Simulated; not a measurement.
# Pt-Pd stack of (111) layers: electron–phonon coupling and resistivity, part 2 of 4

The plan: relax Pt-Pd stack of (111) layers, check its phonons, and, if the lattice is stable, compute its Eliashberg function and ρ(T).

DFT PBEsol, scalar-relativistic, plane waves, PAW; PAW set soft_1.

So far: The starting structure; Relaxation.

## (3) Relaxing tightly for phonons

Phonons are second derivatives about the minimum, so the remaining forces must be small: the thresholds are tightened.

Contents of input.yaml:

```yaml
crystal:
  lattice:
    - [2.6548312875, -2.7862e-06, 0.0]
    - [-1.3274132308, 2.2991527308, 0.0]
    - [0.0, 0.0, 28.2917840871]
  atoms:
    - { symbol: Pt, position: [0.0, 0.0, 0.1930305674] }
    - { symbol: Pd, position: [0.3333333333, 0.6666666667, 0.275158005] }
  periodic: [true, true, false]
kpoints:
  mp_grid: { grid: [12, 12, 1] }
hamiltonian:
  xc: pbesol
  pseudopotentials: { kind: paw, paw: { folder: soft_1 }, xc_functional: pbe }
scf:
  occupations: { method: methfessel_paxton, width: 0.2 }
output:
  forces: true
  stress: true
  eigenvalues: true
  write_density: true
  write_potential: true
  elf: true
  volumetric_format: npy
relax:
  adjacent_minimum: "off"
  f_tol: 0.001
  max_steps: 60
  cell: { stress_2d_tol: 0.002 }
```

Command:

```console
> dft run input.yaml --threads 4 --pin off --max-ram 20480MiB --backend cpu --events-out ev --progress --plain --runs-dir out
```

Numbers of over 12 decimals in the logs are rounded to 6 here.

The log of the run:

```text
[the first part of the log is left out]
  E_xc         = -367.491506
  E_vxc        = -443.976959  (∫ρ·V_xc dr)
  E_paw        = -13091.800221  (= ΣΔE_a)
  E_vpaw       = -748.031294  (= ΣTr[D̂ρ^β])
  E_aug_tail   = 0.001303  (compensation charges beyond the density's cutoff)
  E_ewald      = 49376.865084
  E_core_change = 0.589556  (= ΣΔE_core)
  E_smearing   = -0.013476  (= −TS)
  E_closure    = -0.000000  (closes the sum)
  Σ components = -19290.825572   (vs F -19290.825572, Δ=0.00e0)
[...]
--- 2D stress c σ (N/m, compression-positive) ---
       -0.001731      -0.000000      -0.000000
       -0.000000      -0.001731       0.000000
       -0.000000       0.000000      -0.000000
  P = ½ c Tr σ = -0.0017 N/m
--- Band table (eV; the first three rows and the last of 19) ---
[...]
--- Relaxed structure (4 steps of the walk, 4 accepted, 1 SCFs on fresh bases) ---
[...]
cell:  # Å, volume = 172.6243 Å³
    - [2.654333, -2.785694626373023e-6, 0]
    - [-1.327164, 2.298721, 0]
    - [0, 0, 28.2917840871]
  atoms:
    - { symbol: Pt, position: [0, -3.6976914553382177e-17, 0.193005] }
    - { symbol: Pd, position: [0.333333, 0.666667, 0.275184] }
```

It took 15 s on 4 threads of Arm Neoverse V1, shared host; peak memory 0.52 GiB.

Little changed from the start: no atom moved by 0.005 Å and no cell edge by 0.1 %.

Valence density in the ca plane at fractional y = 0.667, with atoms of Pd within 0.2 Å of it. It is the smooth field of the valence electrons, not physical close to the nuclei.

Ten steps, logarithmic in the rise over the least value, from '0' (0 e/Å³) to '9' (14 e/Å³), each cell a mean:
```
00000000000124565322232210000000000000000000
00000000000123565322232210000000000000000000
00000000000013444322455310000000000000000000
00000000000012333224788521000000000000000000
00000000000012222225899731000000000000000000
00000000000012222225899731000000000000000000
00000000000012333224788631000000000000000000
00000000000013444223455320000000000000000000
```
Columns run along c (16.0 Å, from fractional 0.00 to 0.57 of the cell), rows up along a (2.7 Å). Atoms in or near the plane, at fractional coordinates: Pd at (0.28, 0.33).

Electrostatic potential energy in the ca plane at fractional y = 0.667, with atoms of Pd within 0.2 Å of it. With pseudopotentials it is smooth inside the atoms' cores, unlike the true potential.

Values in eV, 5 rows by 16 columns, each cell a mean:
```
  0   0   0   0  -6 -37 -10  -6  -5  -1   0   0   0   0   0   0
  0   0   0   0  -4 -24  -8 -18 -14  -1   0   0   0   0   0   0
  0   0   0   0  -2  -7  -6 -41 -34  -2   0   0   0   0   0   0
  0   0   0   0  -2  -6  -6 -43 -37  -3   0   0   0   0   0   0
  0   0   0   0  -3 -18  -7 -27 -21  -2   0   0   0   0   0   0
```
Columns run along c (16.0 Å, from fractional 0.00 to 0.57 of the cell; values clipped at the 3rd and 97th percentile), rows up along a (2.7 Å). Atoms in or near the plane, at fractional coordinates: Pd at (0.28, 0.33).

ELF in the ca plane at fractional y = 0.667, with atoms of Pd within 0.2 Å of it. It is the smooth field of the valence electrons, not physical close to the nuclei.

Ten even steps from '0' (0.00) to '9' (0.43), each cell a mean:
```
00000000012468999654455543210000000000000000
00000000012467999654455543210000000000000000
00000000012467887544688643210000000000000000
00000000002356665547989953110000000000000000
00000000001345665548856962110000000000000000
00000000001345665548856962110000000000000000
00000000002356665547989953110000000000000000
00000000012467887544788743210000000000000000
```
Columns run along c (16.0 Å, from fractional 0.00 to 0.57 of the cell), rows up along a (2.7 Å). Atoms in or near the plane, at fractional coordinates: Pd at (0.28, 0.33).

## (4) Phonons: q 2×2×1, k 8×8×1

Before any scattering is computed, the phonons show whether the structure is a minimum.

input.yaml, the sections that differ from step 3:

```yaml
crystal:
  lattice:
    - [2.6543332304, -2.7857e-06, 0.0]
    - [-1.3271642027, 2.2987214005, 0.0]
    - [0.0, 0.0, 28.2917840871]
  atoms:
    - { symbol: Pt, position: [0.0, 0.0, 0.1930047719] }
    - { symbol: Pd, position: [0.3333333333, 0.6666666667, 0.2751838005] }
  periodic: [true, true, false]
kpoints:
  mp_grid: { grid: [8, 8, 1] }
output:
  eigenvalues: true
phonons:
  method: dfpt
  qmesh: [2, 2, 1]
  temperatures: { t_max: 1000, t_step: 50 }
  qpath:
    path:
      - [0.0, 0.0, 0.0]
      - [0.5, 0.0, 0.0]
      - [0.33333333, 0.33333333, 0.0]
      - [0.0, 0.0, 0.0]
    npoints: 10
# hamiltonian, scf: as in step 3
# relax: removed
```

The log of the run:

```text
[...]
Crystal: 2 atoms, lattice volume = 172.624 Å³
Basis set: ecut = 420 eV, 3461 PW (Γ), exchange–correlation on 36×36×384 points (8 copies of the dense FFT grid, shifted against one another)
Bands: 22, of which v1, the nominal top of the filled ones, is band 18 counted from 1 (17 counted from 0)
Symmetry: 6 space group operations
k-points: 10 of 64 (time reversal used)
[...]
SCF iter   1: F=—  HF=-19293.541322 eV  |F-HF|=—  |Δ(HF+E_count)|=         —  Δρ=8.56e-2  dr2=4.15e1  ethr=3.10e-3  ⟨swp⟩=12.0  Hψ=1665  notcnv=0
[...]
SCF iter  16: F=-19290.808482 eV  HF=-19290.808482 eV  |F-HF|=2.91e-11  |Δ(HF+E_count)|=  5.17e-10  S|Δr|=    0.00e0  Δρ=4.91e-8  dr2=7.54e-12  ethr=1.00e-12  ⟨swp⟩=17.8  Hψ=2019  notcnv=0
SCF 1 converged in 16 iterations: F = -19290.808482 eV  dr2 = 7.54e-12
[...]
phonons: the bands overlap, so this run is a metal and interpolates without the dipole-dipole term. If the crystal is really an insulator or semiconductor, its LO-TO splitting is missing
NSCF: frozen V_eff on 10 k-points
WARN: eigensolver did not converge (k=0): 1 band(s) unlocked after 2 eigensolves, warm-restarted (20 sweeps on the last) at ethr=1.55e-12 eV (storage-precision floor; scheduled 1.00e-12 eV) (lowest unlocked band 21, counted from 0; max residual 8.03e-4 eV among the unlocked bands, 8.03e-4 eV over every band; other slots of this pass that fall short are told together in one closing line; warning suppressed until the next SCF loop or pass starts)
WARN: eigensolver did not converge in 6 slots of this pass, the one above among them; of largest residual over every band (k=1): 1 band(s) unlocked (lowest unlocked band 21, counted from 0; max residual 2.42e-3 eV among the unlocked bands, 2.42e-3 eV over every band); of lowest unlocked band (k=0): band 21
[...]
DFPT response loops at q = (0, 0, 0) (fractional): preconditioner auto → none (partly filled bands, converged f_vac=0.774); β = 0.50; Broyden in place of MSR1
[...]
SCF converged after 16 iterations
Stability not checked: this state was not tested for a lower state beside it, because cold or Methfessel-Paxton smearing, or corrected tetrahedra, fill the levels in a way that the test cannot read (fill_not_monotonic; see scf.lower_state_search)
Free energy (F): -19290.808482 eV
[...]
Internal energy: -19290.801780 eV  (E = F + TS)
E sigma→0 (E₀):  -19290.806806 eV
Entropy (-TS):   -0.006701 eV (-3.351 meV/atom)
Fermi energy:    -5.629689 eV
Step filling:    the computed levels leave a gap of 0.0084 eV = 0.0 smearing widths at the electron count; against every level under it full and every level over it empty, smearing changes F+E_penalty+E_count by -0.495 meV and its σ→0 estimate by +1.181 meV
[...]
--- Band table (eV; the first three rows and the last of 10) ---
  k-point 0: bands = [... 14 lower, -8.3226, -6.8801, -6.4459, -6.4459, -5.6603, -5.6603, -4.6785, -0.3156]
  k-point 1: bands = [... 14 lower, -7.9624, -7.5921, -6.8037, -6.6080, -5.7406, -5.6815, -3.1136, 0.1148]
  k-point 2: bands = [... 14 lower, -7.4084, -7.2756, -7.1180, -6.6896, -5.7642, -4.7884, -0.9795, 1.3708]
  k-point 9: bands = [... 14 lower, -7.8216, -6.9452, -6.1982, -5.9157, 0.2057, 0.8438, 2.2201, 3.2881]
--- Phonons (Γ-DFPT): 4 representative perturbations + reference (Σ response iterations 22) ---
  ASR residual: 1.224e-4 → 0.000e0 eV/Å²; symmetrization residual: 3.235e-5 eV/Å²
  ASR residual per site (eV/Å²): 1.15e-4 1.22e-4
  Γ frequencies (cm⁻¹): 0.00 0.00 0.00 39.82 39.82 159.21
--- Phonons (arbitrary-q DFPT): 2 irreducible q on the 2×2×1 mesh ---
  q = [0.0000, 0.0000, 0.0000] (star 1, of the zone-centre solve; hermiticity 8.66e-6, symmetrization 2.52e-6): -0.00 -0.00 0.00 39.82 39.82 159.21
  q = [0.0000, -0.5000, 0.0000] (star 3, 6 solved perturbations in 178 linear systems a pass and spin channel, the states on 34 of 64 k-point pairs; hermiticity 7.96e-6, symmetrization 7.12e-7): 61.19 119.58 124.13 146.54 191.15 234.69
  sum rule: each row above includes the acoustic sum rule's correction from the zone centre's row sums; it moved no ω² by more than (0.56 cm⁻¹)²
  mesh force constants: q→R imaginary residual 1.22e-17; ASR residual 1.224e-4 → 0.000e0 eV/Å²; symmetrization residual 1.243e-14 eV/Å²
  interpolated dispersion: 31 rows × 6 modes
  density of states and harmonic sums: on the 28×28×1 q-mesh, interpolated from the force constants of a 2×2×1 supercell (no non-analytic term)
  largest difference from the sums on the solved wave vectors: F 1.30e-1 eV, S 1.88e-4 and C_V 5.77e-5 eV/K
  zero-point energy: 0.047608 eV/cell   skipped modes (ω ≤ 0): 11, of them read as no rigid motion or as one in doubt: 8 (7.653e-2 modes/cell left out, lowest -15.96 cm⁻¹)   left out of the sums: 1.34e-2 of the cell's modes: C_V's classical limit lies that fraction below 3 k_B per atom; for a crystal, a wire or a layer, F and S can be off by more, and a phonons.interpolated_qmesh denser along its periods is the remedy for the sampling
```

Elapsed: 41 s, on 4 threads; peak memory 0.82 GiB.

The column dr2 measures how far the density is from self-consistency, as an energy; F and HF (Harris–Foulkes) agree once it is small.

Numbers from this step:

```
share of imaginary modes in the plain interpolation between solved wavevectors : 0.0136
highest frequency, solved or plainly interpolated                              : 234.7 cm⁻¹
```

Solved on the 2×2×1 mesh alone; all other wavevectors are interpolated. The phonon branches at the labelled points (cm⁻¹):

| point | branch 1 | branch 2 | branch 3 | branch 4 | branch 5 | branch 6 |
| --- | --- | --- | --- | --- | --- | --- |
| Γ | 0 | 0 | 0 | 40 | 40 | 159 |
| halfway | 30 | 88 | 107 | 124 | 153 | 169 |
| M | 61 | 120 | 124 | 146 | 191 | 235 |
| halfway | 63 | 114 | 144 | 170 | 187 | 228 |
| K | 67 | 110 | 167 | 176 | 207 | 208 |
| halfway | 37 | 104 | 121 | 135 | 156 | 182 |
| Γ | 0 | 0 | 0 | 40 | 40 | 159 |

The phonon branches as a text plot (rows in cm⁻¹):

```
    229 |                 ***********
    219 |               **           ***   ****
    209 |             **                ***    ***
    198 |                             ***  **     **
    188 |           **  **************       **
    177 |             **            **************  **
    167 |         **              **    ***    *****
    157 |*************          **   ***   ****     *************
    146 |                 ******   **             **  ***
    136 |       **    ****      ***            ***  **
    125 |         **************                  *********
    115 |     **      ****  ************************
    104 |       ******                              *****
     94 |       **                                       ****
     84 |   ****  **                                  *****
     73 |     ****                                         **
     63 |   **            *********************          *******
     52 | **  **      ****                     ***           ***
     42 |*****      **                            ****     **   *
     31 | **      **                                         ***
     21 | **    **                                    ***    ***
     11 |                                                **
      0 |*    **                                                *
    -10 | ****                                             *****
         Γ                   M           K                      Γ
```

Among the solved wavevectors the lowest mode, translations apart, is 39.8 cm⁻¹, so these are real on this k mesh.

## (5) Coupling and resistivity: q 3×3×1, k 9×9×1, scattering 18×18×1

Phonons, couplings and the Boltzmann equation in one run.

Changes to input.yaml since step 4:

```diff
@@ -10,3 +10,3 @@
 kpoints:
-  mp_grid: { grid: [8, 8, 1] }
+  mp_grid: { grid: [9, 9, 1] }
 hamiltonian:
@@ -20,3 +20,3 @@
   method: dfpt
-  qmesh: [2, 2, 1]
+  qmesh: [3, 3, 1]
   temperatures: { t_max: 1000, t_step: 50 }
@@ -29 +29,4 @@
     npoints: 10
+  electrical_resistivity:
+    mesh: [18, 18, 1]
+    temperatures: [20.0, 50.0, 77.0, 100.0, 150.0, 200.0, 300.0, 400.0, 600.0, 800.0]
```

The log of the run:

```text
[the first part of the log is left out]
  E_nonlocal   = 580.565826
  E_hartree    = 55168.163657
  E_xc         = -367.480130
  E_vxc        = -443.962022  (∫ρ·V_xc dr)
  E_paw        = -13091.741402  (= ΣΔE_a)
  E_vpaw       = -747.958962  (= ΣTr[D̂ρ^β])
  E_aug_tail   = 0.001303  (compensation charges beyond the density's cutoff)
  E_ewald      = 49376.865096
  E_core_change = 0.589556  (= ΣΔE_core)
  E_smearing   = -0.022142  (= −TS)
  E_closure    = 0.000000  (closes the sum)
  Σ components = -19290.821389   (vs F -19290.821389, Δ=0.00e0)
--- Band table (eV; the first three rows and the last of 12) ---
  k-point 0: bands = ["-103.7034", "-89.6197", "-57.6487", "-57.6487", "-57.5757", "-55.2061", "-55.2061", "-55.1878", "-13.9048", "-11.5086", "-9.1527", "-8.7948", "-8.7948", "-8.3440", "-8.3440", "-6.8550", "-6.4239", "-6.4239", "-5.5559", "-5.5559", "-4.6573", "-0.3454"]
  k-point 1: bands = ["-103.6985", "-89.6127", "-57.7182", "-57.6655", "-57.5664", "-55.2611", "-55.2194", "-55.1809", "-13.3948", "-11.1195", "-9.1655", "-8.9905", "-8.5598", "-8.4120", "-8.0543", "-7.4287", "-6.6704", "-6.5462", "-5.7823", "-5.5807", "-3.2988", "-0.0015"]
  k-point 2: bands = ["-103.6861", "-89.5951", "-57.8918", "-57.7077", "-57.5429", "-55.3992", "-55.2530", "-55.1633", "-12.2306", "-10.4922", "-9.5155", "-9.1236", "-8.5755", "-8.0499", "-7.4432", "-7.2881", "-7.2450", "-6.7033", "-5.6608", "-5.0001", "-1.4370", "1.0073"]
  k-point 11: bands = ["-103.6563", "-89.5525", "-58.0568", "-58.0553", "-57.4862", "-55.5309", "-55.5303", "-55.1210", "-10.0486", "-9.7579", "-9.4518", "-8.8480", "-8.7303", "-8.3009", "-8.2930", "-7.0680", "-6.1690", "-5.9456", "0.6844", "2.2012", "2.3728", "3.1986"]
--- Phonons (Γ-DFPT): 4 representative perturbations + reference (Σ response iterations 25) ---
  ASR residual: 6.109e-5 → 0.000e0 eV/Å²; symmetrization residual: 9.457e-7 eV/Å²
  ASR residual per site (eV/Å²): 2.20e-5 6.11e-5
  Γ frequencies (cm⁻¹): 0.00 0.00 0.00 43.78 43.78 159.05
--- Phonons (arbitrary-q DFPT): 3 irreducible q on the 3×3×1 mesh ---
  q = [0.0000, 0.0000, 0.0000] (star 1, of the zone-centre solve; hermiticity 2.95e-7, symmetrization 5.03e-8): -0.00 0.00 0.00 43.78 43.78 159.05
  q = [0.0000, 0.3333, 0.0000] (star 6, 6 solved perturbations in 414 linear systems a pass and spin channel, the states on 81 of 81 k-point pairs; hermiticity 3.20e-8, symmetrization 1.59e-8): -26.38 104.33 107.81 131.47 171.77 209.57
  q = [0.3333, 0.3333, 0.0000] (star 2, 4 solved perturbations in 200 linear systems a pass and spin channel, the states on 81 of 81 k-point pairs; hermiticity 2.01e-7, symmetrization 6.70e-9): 56.73 62.01 103.31 128.79 197.29 202.29
  sum rule: each row above includes the acoustic sum rule's correction from the zone centre's row sums; it moved no ω² by more than (0.40 cm⁻¹)²
  mesh force constants: q→R imaginary residual 0.00e0; ASR residual 6.109e-5 → 0.000e0 eV/Å²; symmetrization residual 8.882e-15 eV/Å²
  interpolated dispersion: 31 rows × 6 modes
  density of states and harmonic sums: on the 27×27×1 q-mesh, interpolated from the force constants of a 3×3×1 supercell (no non-analytic term)
  largest difference from the sums on the solved wave vectors: F 1.20e-1 eV, S 1.59e-4 and C_V 3.90e-5 eV/K
  zero-point energy: 0.043050 eV/cell   skipped modes (ω ≤ 0): 44, of them read as no rigid motion or as one in doubt: 41 (5.432e-1 modes/cell left out, lowest -31.72 cm⁻¹)   left out of the sums: 9.12e-2 of the cell's modes: C_V's classical limit lies that fraction below 3 k_B per atom; for a crystal, a wire or a layer, F and S can be off by more, and a phonons.interpolated_qmesh denser along its periods is the remedy for the sampling
Error: electrical resistivity: the mode of lowest frequency at the wavevector [0.0000, 0.2222, 0.0000] is imaginary, -31.72 cm⁻¹ (written negative): the force constants describe an unstable lattice; relax the structure, enlarge phonons.supercell (under dfpt, kpoints.mp_grid), or, with a block electrical_resistivity or superconductivity, name a file of force constants under which the crystal is stable (phonons.electron_phonon_force_constants)
The harmonic force constants that this run solved are whole in <dir>
```

It took 98 s on 4 threads; peak memory 1.1 GiB.

The run ended with an error.

The program's message: “electrical resistivity: the mode of lowest frequency at the wavevector [0.0000, 0.2222, 0.0000] is imaginary, -31.72 cm⁻¹ (written negative): the force constants describe an unstable lattice; relax th …”

The run stops because a mode is imaginary on the scattering mesh, where no scattering rate is defined; denser k meshes, other smearings and, between solved wavevectors, finer q meshes show whether the instability is real.

(Part 2 of 4 ends here.)

[Logs are printed without paths, hosts, clocks, repeated set-up lines and the standing remarks that a program may print on its own settings, such as how far it seeks lower states.]

[Hosts, paths, dates, database ids (printed as entryN), source tags and the programs' standing remarks are cut or masked in the printed files.]
